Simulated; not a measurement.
# Thickness series of a Hf/SiC/Hf junction, part 3 of 3

Wanted: T(E), the conductance and its decay constant for Hf/SiC/Hf. Both electrodes are Hf hcp(0001); the barrier is SiC zinc blende(111) (whole bilayers). In the first transport cell, after relaxation, the nearest pair of electrode and barrier is Hf–C at 2.18 Å, along the normal, at the lower face and Hf–Si at 2.86 Å, along the normal, at the upper one. All share a net of side 3.2 Å, which strains the lower electrode by +0.0 % and the barrier by +3.3 %, against typed lattice constants near PBE's. The first steps treat the bulk electrodes alone.

PBE DFT, plane waves, PAW files (the session's first sound run).

So far. Step 11 (Conductance, atomic planes in the barrier 18, gap …): G = 3.7e10 S/m² (1/G = 27.4 Ω µm²), 0.32 times the step before of this kind. Apart from band edges and resonances, the largest error estimate is 48 %, from the leads' potential steps. For edges and narrow resonances that could lie between the energies solved the program puts 144 %, while dropping every other energy moves G by 2.1 %.

**14. The same cell, other settings, 28 atoms: hamiltonian.dispersion = "d4"**

This step: PBE DFT, plane waves, PAW files; ballistic transmission by layer matching between semi-infinite leads; changed: hamiltonian.dispersion = "d4".

System of this step: Hf/SiC/Hf. The cell holds 28 atoms: 22 Hf, 3 C and 3 Si. Its edges and angles: a = 3.200 Å, b = 3.200 Å, c = 75.420 Å, α = 90.0°, β = 90.0°, γ = 120.0°. Regions: left electrode, 11 atoms (11 Hf); barrier, 6 atoms (3 C and 3 Si); right electrode, 11 atoms (11 Hf). Vacuum lies along c.

It is meant to test that a pairwise dispersion term, which adds to the energy and not to the potential, leaves the transmission of fixed atoms as it is. Where the input is shown as a difference, that is against the step before, not the twin.

Contents of input.yaml:

```yaml
crystal:
  lattice:
    - [3.2, 0.0, 0.0]
    - [-1.6, 2.7712812921, 0.0]
    - [0.0, 0.0, 75.4199529502]
  atoms:
    - { symbol: Hf, position: [0.33333333, 0.66666667, 0.0928136352] }
    - { symbol: Hf, position: [0.0, 0.0, 0.1264823063] }
    - { symbol: Hf, position: [0.33333333, 0.66666667, 0.1601509774] }
    - { symbol: Hf, position: [0.0, 0.0, 0.1938196484] }
    - { symbol: Hf, position: [0.33333333, 0.66666667, 0.2274883195] }
    - { symbol: Hf, position: [0.0, 0.0, 0.2611569906] }
    - { symbol: Hf, position: [0.33333333, 0.66666667, 0.2948256617] }
    - { symbol: Hf, position: [0.0, 0.0, 0.3284943328] }
[... 16 atom lines left out ...]
    - { symbol: Hf, position: [0.0, 0.0, 0.8061803516] }
    - { symbol: Hf, position: [0.33333333, 0.66666667, 0.8398490226] }
    - { symbol: Hf, position: [0.0, 0.0, 0.8735176937] }
    - { symbol: Hf, position: [0.33333333, 0.66666667, 0.9071863648] }
kpoints:
  mp_grid: { grid: [12, 12, 1] }
scf:
  occupations: { method: fermi_dirac, width: 0.1 }
  max_iter: 150
hamiltonian:
  xc: pbe
  dispersion: d4
output:
  transmission:
    kmesh: [12, 12]
    e_range: [-3, 3]
    de: 0.1
    leads: [[4, 6], [22, 24]]
  dos: { projected: true, e_range: [-6, 5], de: 0.05 }
  write_potential: true
  write_density: true
  volumetric_format: npy
```

Launch:

```
$ dft run input.yaml --threads 4 --pin off --max-ram 12288MiB --backend cpu --events-out ev --progress --plain --runs-dir out
```

Run time: 9 min. Hardware: 4 threads of Arm Neoverse V1, shared host; peak memory 7.3 GiB.

This step gave:

| Property | Result |
| --- | --- |
| free energy | -348533.7269 eV |
| Fermi energy | 14.91 eV |
| transmission at the Fermi level (a spin, zone mean) | 0.05288 |
| channels of the lower lead | 0.7083 |
| channels of the upper lead | 0.7083 |
| potential step in the lower lead | 87.2 meV |
| potential step in the upper lead | 25.6 meV |

One spin. Transmission, zone mean against energy, zero at the Fermi level:

```tsv
energy (eV)	transmission, zone mean
-3.00	0.356
-2.80	0.394
-2.70	0.345
-2.50	0.193
-2.40	0.130
-2.20	0.0530
-2.00	0.0516
-1.90	0.0368
-1.70	0.0625
-1.50	0.0746
-1.40	0.182
-1.30	0.197
-1.20	0.0893
-1.10	0.0823
-0.90	0.0914
-0.70	0.0636
-0.60	0.0764
-0.40	0.0646
-0.20	0.0646
-0.10	0.0659
0.00	0.0529
0.10	0.0903
0.20	0.103
0.40	0.0527
0.60	0.176
0.70	0.110
0.90	0.0393
1.10	0.0744
1.20	0.132
1.40	0.0202
1.50	0.0109
1.70	0.00219
1.90	0.00148
2.00	8.9e-4
2.20	6.4e-4
2.40	0.0113
2.50	0.00383
2.70	0.00239
2.80	0.00295
3.00	0.0262
```

One spin. Table of open channels, zone mean by energy, zero at the Fermi level:

```tsv
energy (eV)	lower lead	upper lead
-3.00	0.854	0.854
-2.80	0.812	0.812
-2.70	0.75	0.75
-2.50	0.708	0.708
-2.40	0.708	0.708
-2.20	0.479	0.479
-2.00	0.535	0.535
-1.90	0.576	0.576
-1.70	0.368	0.368
-1.50	0.785	0.785
-1.40	0.882	0.882
-1.20	1.06	1.06
-1.10	1.44	1.44
-0.90	1.60	1.60
-0.70	1.17	1.17
-0.60	0.875	0.875
-0.40	0.417	0.417
-0.20	0.708	0.708
-0.10	0.528	0.528
0.00	0.708	0.708
0.10	0.75	0.75
0.20	0.958	0.958
0.40	1.10	1.10
0.60	1.47	1.47
0.70	1.47	1.47
0.90	1.38	1.38
1.10	1.20	1.20
1.20	1.02	1.02
1.40	0.729	0.729
1.50	1.14	1.14
1.70	1.24	1.24
1.90	1.20	1.20
2.00	0.979	0.979
2.20	1.03	1.03
2.40	0.993	0.993
2.50	1.03	1.03
2.70	1.09	1.09
2.80	1.13	1.13
3.00	1.09	1.09
```

Transmission over k1 and k2. At 0.0000 eV from the Fermi level.

Ten even steps from '_' (0.000) to '@' (0.360):
```
________________..####..
__________________##@@##
**________________**####
______________________..
__________####__________
__________##::##________
____________####________
__..____________________
**####**________________
__##@@##________________
__..####..______________
______**__________**____
```
Columns: k1 (b1) from -0.5 to 0.417; rows upwards: k2 (b2) from -0.5 to 0.417.

Open channels of the lower lead over k1 and k2. At 0.0000 eV from the Fermi level.

Ten even steps from '_' (0.00) to '@' (2.00):
```
________________@@@@@@@@
@@______________@@@@@@@@
@@________________@@@@@@
@@______++++++______@@@@
________++@@@@++________
________++@@@@@@++______
__________++@@@@++______
@@@@@@______++++++______
@@@@@@@@________________
@@@@@@@@@@______________
__@@@@@@@@______________
____@@@@@@______@@@@@@__
```
Columns: k1 (b1) from -0.5 to 0.417; rows upwards: k2 (b2) from -0.5 to 0.417.

Projected DOS an atom over height of the atomic layer and energy from the Fermi level. Layers: Hf Hf Hf Hf Hf Hf Hf Hf Hf Hf Hf C Si C Si C Si Hf Hf Hf Hf Hf Hf Hf Hf Hf Hf Hf; projections on atoms miss part of the total, and the computed bands can run out at the top of the range; a column is the mean of 2 neighbouring layers, the last of those left over.

Ten even steps from '_' (0.01 states/eV) to '@' (1.61 states/eV), each cell a mean:
```
::--------..__..::::------::
::::::::--::....::::::::::::
==------::::....----------==
**--------::....----------**
++==------::____::------==++
**==------::____::------==**
**########::____--########**
##%%%%%%@@++____==@@%%%%%%##
@@@@@@@@@@++____==@@@@@@@@@@
%%########==____##########%%
##==----==::____--==----==##
##@@%%%%@@--____++##%%%%%%##
%%**####++--....++**######%%
--====++++##::..--========--
++++++++++--::::::++++++++++
============::::::==========
--========------::========--
::::--::::------::::----::::
..........::::::............
..........::::::............
__________::--::..__________
__________......____________
```
Columns: height of the atomic layer (Å) from 8.27 to 67.2 (not evenly spaced); rows upwards: energy from the Fermi level (eV) from -6 to 5.

The transmission at the Fermi level, both spins, is 0.106 against 0.106 in the twin: no change within 1 %.

**15. The same cell, other settings, 26 atoms**

This step: PBE DFT, plane waves, PAW files; ballistic transmission by layer matching between semi-infinite leads; changed: scf.lower_state_search = "off", kpoints.mp_grid.grid = [15, 15, 1].

System of this step: Hf/SiC/Hf. The cell holds 26 atoms: 22 Hf, 2 C and 2 Si. Cell: a = 3.200 Å, b = 3.200 Å, c = 72.913 Å, α = 90.0°, β = 90.0°, γ = 120.0°. Regions: left electrode, 11 atoms (11 Hf); barrier, 4 atoms (2 C and 2 Si); right electrode, 11 atoms (11 Hf). Vacuum lies along c.

This run repeats an earlier one, its twin (the conductance run, 4 atomic planes between the electrodes), with two settings changed (kpoints.mp_grid.grid, scf.lower_state_search; files written aside). It is meant to test whether the SCF mesh is converged and how the run responds. Where the input is shown as a difference, that is against the step before, not the twin.

Contents of input.yaml:

```yaml
crystal:
  lattice:
    - [3.2, 0.0, 0.0]
    - [-1.6, 2.7712812921, 0.0]
    - [0.0, 0.0, 72.9125281116]
  atoms:
    - { symbol: Hf, position: [0.33333333, 0.66666667, 0.096005449] }
    - { symbol: Hf, position: [0.0, 0.0, 0.1308319686] }
    - { symbol: Hf, position: [0.33333333, 0.66666667, 0.1656584882] }
    - { symbol: Hf, position: [0.0, 0.0, 0.2004850078] }
    - { symbol: Hf, position: [0.33333333, 0.66666667, 0.2353115274] }
    - { symbol: Hf, position: [0.0, 0.0, 0.270138047] }
    - { symbol: Hf, position: [0.33333333, 0.66666667, 0.3049645666] }
    - { symbol: Hf, position: [0.0, 0.0, 0.3397910862] }
[... 14 atom lines left out ...]
    - { symbol: Hf, position: [0.66666667, 0.33333333, 0.7995149922] }
    - { symbol: Hf, position: [0.0, 0.0, 0.8343415118] }
    - { symbol: Hf, position: [0.66666667, 0.33333333, 0.8691680314] }
    - { symbol: Hf, position: [0.0, 0.0, 0.903994551] }
kpoints:
  mp_grid: { grid: [15, 15, 1] }
scf:
  occupations: { method: fermi_dirac, width: 0.1 }
  max_iter: 150
  lower_state_search: "off"
hamiltonian:
  xc: pbe
output:
  transmission:
    kmesh: [30, 30]
    e_range: [-0.26, 0.27]
    de: 0.0375
    leads: [[4, 6], [20, 22]]
```

It took 12 min on 4 threads; peak memory 6.8 GiB.

Numbers from this step:

```yaml
free_energy: -347640.5699 eV
fermi_energy: 15.11 eV
transmission_at_the_fermi_level_a_spin_zone_mean: 0.1557
channels_of_the_lower_lead: 0.6733
channels_of_the_upper_lead: 0.6733
potential_step_in_the_lower_lead: 84.5 meV
ballistic_conductance_of_the_lower_lead: 5.82e14 S/m²
potential_step_in_the_upper_lead: 25.9 meV
ballistic_conductance_of_the_upper_lead: 5.82e14 S/m²
junction_conductance: 1.34e14 S/m²
error_estimates_by_source_in_the_log_s_order: 0.3, 3.4, 10.4, 77.8, 5.1 %
resistance_area_product_beyond_the_leads: 0.005765 Ω um²
```

One spin. The transmission, zone mean by energy, zero at the Fermi level:

```tsv
energy (eV)	transmission, zone mean
-0.260	0.130
-0.223	0.130
-0.185	0.131
-0.147	0.122
-0.110	0.117
-0.072	0.121
-0.035	0.142
0.003	0.156
0.040	0.172
0.077	0.173
0.115	0.167
0.152	0.165
0.190	0.172
0.228	0.187
0.265	0.211
```

One spin. Table of open channels, zone mean by energy, zero at the Fermi level:

```tsv
energy (eV)	lower lead	upper lead
-0.260	0.513	0.513
-0.223	0.52	0.52
-0.185	0.618	0.618
-0.147	0.618	0.618
-0.110	0.644	0.631
-0.072	0.624	0.618
-0.035	0.64	0.64
0.003	0.673	0.673
0.040	0.68	0.68
0.077	0.707	0.707
0.115	0.72	0.72
0.152	0.779	0.792
0.190	0.887	0.887
0.228	0.953	0.94
0.265	1.04	1.04
```

Transmission over k1 and k2. At 0.0025 eV from the Fermi level.

Ten even steps from '0' (0.000) to '9' (0.832), each cell a mean:
```
000000034300000000002488853000
000000000000000000002678686410
000000000000000000002566885651
200000000000000000000488838876
620000000000000000000487696869
750000000000000000000057876778
320000000011111000000002324443
000000000204766401000000000000
000000000209766782200000000000
000000000209643358510000000000
000000000008742225850000000000
000000000010774324690200000000
000000000001148655790200000000
000000000000022688970200000000
223331110000001001110100000001
677666763000000001110000000005
786959687300000000000000000003
377785778400000000000000000000
026766866510000000000000000000
002569696620000000000000000000
000146778520000000000222000000
000001678400000000000476300000
```
Columns: k1 (b1) from -0.5 to 0.467; rows upwards: k2 (b2) from -0.5 to 0.467.

The conductance is 1.3e14 S/m² against 1.3e14 S/m² in the twin: no change within 1 %, at 1.3 times the CPU time.

**16. Summary of results**

```yaml
1_g_at_8p15_a_gap: 0.00749 Ω um²
1_g_at_25p7_a_gap: 27.4 Ω um²
decay_constant_beta: 0.48 Å⁻¹
```

A fit of ln G against d gives β = 0.48 Å⁻¹, and step by step the slopes are 0.28, 0.59, 0.49, 0.51, 0.46 and 0.45 Å⁻¹. They differ by more than a fifth, so the fit is an average; how much of this is a real bend and how much error of the runs wasn't traced. A transmission of 0.053 across 11 Å is too high for tunnelling deep in a gap, so the spacer works as a low barrier at best. For band edges and narrow resonances between the energies solved the program's estimate reaches 144 %, so such features can't be ruled out. The program's largest other error estimate on these conductances is 101 %, from the leads' potential steps, in the run that gave 6.6e13 S/m², so that value may be off by a large factor, and what is derived from it shares the doubt. In 7 of these 7 runs a lead's potential steps by more than 25 meV, which the program flags as too much. No spin-orbit coupling, phonons, disorder or image charges enter; the interfaces are ordered, one cell wide and lattice-matched by strain. Semilocal gaps are too small, which can bring a band edge of the barrier nearer to the Fermi level than it is.

[Logs are printed without paths, hosts, clocks, repeated set-up lines and the standing remarks that a program may print on its own settings, such as how far it seeks lower states.]

[Hosts, paths, dates, database ids (printed as entryN), source tags and the programs' standing remarks are cut or masked in the printed files.]
